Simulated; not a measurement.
# λ, α²F and ρ(T) of LaNiC2 (Amm2), part 2 of 4

The plan: relax LaNiC2 (Amm2), check its phonons, and, if the lattice is stable, compute its Eliashberg function and ρ(T).

DFT PBEsol, scalar-relativistic, plane waves, PAW.

So far. Step 2 (Relaxation): The largest force is now 0.0035 eV/Å and the largest stress component 0.046 GPa. Step 3 (Tight relaxation): The largest force is now 1.9e-4 eV/Å and the largest stress component 0.0089 GPa, small enough for phonons. The relaxed cell has a, b, c = 3.950, 4.527, 6.031 Å (conventional setting).

## 4. Electron–phonon run: q 2×3×3, k 8×9×9, scattering 12×12×12

Phonons, couplings and the Boltzmann equation in one run.

Contents of input.yaml:

```yaml
crystal:
  lattice:
    - [3.9499092668, 0.0, 0.0]
    - [0.0, 2.2636105367, 3.0156264844]
    - [0.0, -2.2636105367, 3.0156264844]
  atoms:
    - { symbol: La, position: [0.0, 0.0010607626, 0.0010607626] }
    - { symbol: Ni, position: [0.5, 0.6116286879, 0.6116286879] }
    - { symbol: C, position: [0.5, 0.4519587821, 0.1503507674] }
    - { symbol: C, position: [0.5, 0.1503507674, 0.4519587821] }
kpoints:
  mp_grid: { grid: [8, 9, 9] }
hamiltonian:
  xc: pbesol
scf:
  occupations: { method: methfessel_paxton, width: 0.2 }
output:
  eigenvalues: true
phonons:
  method: dfpt
  qmesh: [2, 3, 3]
  temperatures: { t_max: 1000, t_step: 50 }
  qpath:
    path:
      - [[0.0, 0.0, 0.0], [0.0, 0.5, 0.5]]
      - [[0.0, 0.0, 0.0], [0.5, 0.0, 0.0]]
    npoints: 6
  electrical_resistivity:
    mesh: [12, 12, 12]
    temperatures: [20.0, 50.0, 80.0, 100.0, 150.0, 200.0, 273.0, 300.0, 400.0, 500.0, 600.0, 800.0]
  superconductivity: { mesh: [12, 12, 12] }
```

Started as:

```
$ dft run input.yaml --threads 16 --pin off --max-ram 61440MiB --backend cuda --events-out ev --progress --plain --runs-dir out
```

Numbers of over 12 decimals in the logs are rounded to 6 here.

Output:

```text
[...]
Crystal: 4 atoms, lattice volume = 53.926 Å³
Basis set: ecut = 420 eV, 1049 PW (Γ), exchange–correlation on 54×54×54 points (8 copies of the dense FFT grid, shifted against one another)
Bands: 23, of which v1, the nominal top of the filled ones, is band 19 counted from 1 (18 counted from 0)
Symmetry: 4 space group operations
k-points: 125 of 648 (time reversal used)
[...]
SCF iter   1: F=—  HF=-12460.815994 eV  |F-HF|=—  |Δ(HF+E_count)|=         —  Δρ=2.16e-2  dr2=1.91e-1  ethr=1.77e-3  ⟨swp⟩=4.5  Hψ=11136  notcnv=0
[...]
SCF iter   2: F=—  HF=-12460.794395 eV  |F-HF|=—  |Δ(HF+E_count)|=   2.16e-2  S|Δr|=    0.00e0  Δρ=3.78e-3  dr2=9.45e-3  ethr=5.15e-4  ⟨swp⟩=2.5  Hψ=5130  notcnv=0
[...]
SCF iter  11: F=-12460.792480 eV  HF=-12460.792480 eV  |F-HF|=3.64e-12  |Δ(HF+E_count)|=  1.82e-11  S|Δr|=    0.00e0  Δρ=9.82e-8  dr2=6.68e-12  ethr=1.00e-12  ⟨swp⟩=5.6  Hψ=17076  notcnv=0
SCF 1 converged in 11 iterations: F = -12460.792480 eV  dr2 = 6.68e-12
[...]
phonons: the bands overlap, so this run is a metal and interpolates without the dipole-dipole term. If the crystal is really an insulator or semiconductor, its LO-TO splitting is missing
[...]
NSCF: frozen V_eff on 125 k-points, pencils in batches of 32, up to order 92
[...]
NSCF: frozen V_eff on 125 k-points
[...]
DFPT response loops at q = (0, 0, 0) (fractional): preconditioner auto → Kerker (q_TF=auto, 2.562 Å⁻¹) (partly filled bands, converged f_vac=0.000); β = 1.00, the filter's whole step (`scf.mixing.beta` (0.50) is not read by the response loops under this deck's `scf.mixing.preconditioner`; to damp them name `kerker` or `kerker_dos`, under which they read `scf.mixing.beta`, and type it under 1.00, their step now; both keys bind the ground state too); Anderson in place of MSR1; while a model of the screening serves, it and β = 1 on shorter waves in the place of filter and β
[...]
SCF 2 converged in 11 iterations: F = -12460.792480 eV  dr2 = 6.72e-12
[...]
SCF converged after 11 iterations
[...]
Hall coefficient in a weak field at 50 K (a third of the trace): 3.898e-10 m³/C (as a tensor it moves by 13.5 % between the two finest meshes); by each state's relaxation time: 3.738e-10 m³/C; by a constant relaxation time: 1.507e-10 m³/C
  mean free path at 80 K (of a tensor a third of its trace): 21.9 nm by what each carries, 17.7 by the Fermi surface alone
[...]
the resistivity times a path that all electrons share, by the Fermi surface of the deck's mesh alone (a third of the trace): 1.665e-15 Ω·m²
  not converged in the mesh (λ; λ_tr; the resistivity at 20 K by 45.52 %; the resistivity at 50 K by 15.88 %; the resistivity at 80 K by 14.58 %; the resistivity at 100 K by 13.93 %; the resistivity at 150 K by 13.15 %; the resistivity at 200 K by 12.89 %; the resistivity at 273 K by 12.75 %; the resistivity at 300 K by 12.73 %; the resistivity at 400 K by 12.78 %; the resistivity at 500 K by 12.92 %; the resistivity [...]
  vibrations of 18 cells: unjudged by the run; compare a larger repeat
  the changes of the potential over all sites missed a rigid shift's by 0.00 % (the site terms' by 0.00 %)
  at the force constants' own smearing the fine mesh and the k-points of their solves give squared frequencies that differ by 3.9 % of the larger at the most, at (-0.5, 0.3333, -0.3333)
--- Superconductivity: potentials and phonons of a 2×3×3 supercell ---
           mesh         λ    ħω_log (meV)  μ* declared at (meV)
       12×12×12    0.8378          25.045               40.111
          6×6×6    0.8953          24.739               39.754
          3×3×3    0.5213          27.847               38.634
  λ by the species' shares of the modes' patterns: La 0.2671, Ni 0.1423, C 0.4285
  with the Fermi level up to 169.9 meV (the hardest mode) off, states and modes as they are: density of states 0.8503 to 1.2767 /eV of one spin and cell, λ 0.4987 to 1.0473
  transition temperature on the deck's mesh (K), isotropic and anisotropic, restricted to the Fermi surface (FSR) and over the full bandwidth (FBW), and the last with the density of states resolved in a narrower window:
        μ*   McMillan   Allen–Dynes      iso. FSR      iso. FBW    aniso. FSR    aniso. FBW  narrow window
      0.08     16.798        17.886        16.365        16.367        17.082        16.730         16.757
      0.10     14.925        15.793        14.080        14.022        14.800        14.442         14.506
      0.12     13.116        13.806        11.996        11.855        12.714        12.323         12.435
      0.13     12.239        12.854        11.028        10.840        11.743        11.329         11.468
      0.14     11.382        11.928        10.109         9.871        10.821        10.379         10.545
      0.16      9.736        10.164         8.415         8.077         9.116         8.614          8.835
      0.20      6.753         7.006         5.592         5.075         6.251         5.635          5.952
  isotope coefficients −∂ln Tc/∂ln M under μ* = 0.13, the force constants as they are, of the isotropic transitions restricted to the Fermi surface and over the full bandwidth: La 0.174 and 0.175, Ni 0.090 and 0.091, C 0.164 and 0.169
  gaps at the Fermi level over the full bandwidth under μ* = 0.1, 3.610 K: 1.309 to 2.935 meV
[...]
not converged in the mesh (λ, the transition temperature): between neighbouring meshes, the two finest first, λ moves by 6.86 % and 41.78 % and the anisotropic transition temperature over the full bandwidth at μ* = 0.13 by 15.33 % and 77.60 %; converged means that the two finest part by at most 2.00 % and 5.00 %
  vibrations of 18 cells: unjudged by the run; compare a larger repeat
[...]
```

The job ended after 52 s (1 × NVIDIA GB200 with 16 threads of Arm Neoverse V2, shared host; peak memory 3.3 GiB).

In the SCF lines HF is the Harris–Foulkes energy and dr2 the Hartree energy of the density residual, in eV; the loop may stop once dr2 is under the threshold and the program's other checks hold. Hψ counts applications of the Hamiltonian.

Numbers from this step:

```yaml
zero_point_energy: 0.2702 eV/cell
share_of_imaginary_modes_in_the_plain_interpolation_between_solved_wavevectors: 0
highest_frequency_solved_or_plainly_interpolated: 1355 cm⁻¹
debye_temperature_second_moment: 907 K
resistivity_at_300_k: 83.61 μΩ cm, mean of the axes
coupling_constant_lambda: 0.8378
density_of_states_at_the_fermi_level: 1.093 states/eV a spin and cell
log_mean_phonon_energy_omega_log: 25.05 meV
transport_coupling_constant_lambda_tr: 0.9139, 0.8154, 0.7753 (xx, yy, zz)
drude_plasma_energy: 3.624, 2.963, 2.871 eV (xx, yy, zz)
resistivity_times_mean_free_path: 11.94, 17.79, 20.22 × 10⁻¹⁶ Ω m² (xx, yy, zz)
second_moment_phonon_energy_omega: 40.11 meV
```

Eliashberg function α²F against phonon energy; read off at these points:

```
phonon energy (meV)     α²F  α²F tr
                0.7       0       0
                4.6  0.0029  0.0016
               10.0   0.174   0.181
               12.6   0.212   0.218
               13.9   0.193   0.191
               19.2  0.0451  0.0446
               23.2  0.0524  0.0539
               28.5  0.0421  0.0448
               32.5   0.201   0.233
               35.2   0.598   0.567
               36.5   0.539   0.498
               39.2   0.918   0.918
               41.8   0.500   0.408
               45.8  0.0179    0.01
               51.1       0       0
               55.1  0.0482  0.0567
               60.4   0.351   0.310
               61.7   0.612   0.565
               64.4   0.242   0.247
               68.4   0.108   0.107
               73.7       0       0
               77.7       0       0
               83.0       0       0
               86.9       0       0
               92.3       0       0
               96.2       0       0
              101.5       0       0
              105.5       0       0
              109.5       0       0
              114.8       0       0
              118.8       0       0
              124.1       0       0
              128.1       0       0
              133.4       0       0
              137.4       0       0
              141.4       0       0
              146.7       0       0
              150.7       0       0
              156.0       0       0
              160.0       0       0
              163.9   0.302   0.315
              165.3   0.249   0.221
              169.2  0.0165   0.009
```

By its own test the run is not converged in the mesh. λ = 0.838 and 83.6 μΩ cm at 300 K. The run's own test puts 13 % between its two finest meshes on the component of the resistivity at 300 K that moves most, so it is not converged.

(Continued in part 3 of 4.)

[Logs are printed without paths, hosts, clocks, repeated set-up lines and the standing remarks that a program may print on its own settings, such as how far it seeks lower states.]

[Hosts, paths, dates, database ids (printed as entryN), source tags and the programs' standing remarks are cut or masked in the printed files.]
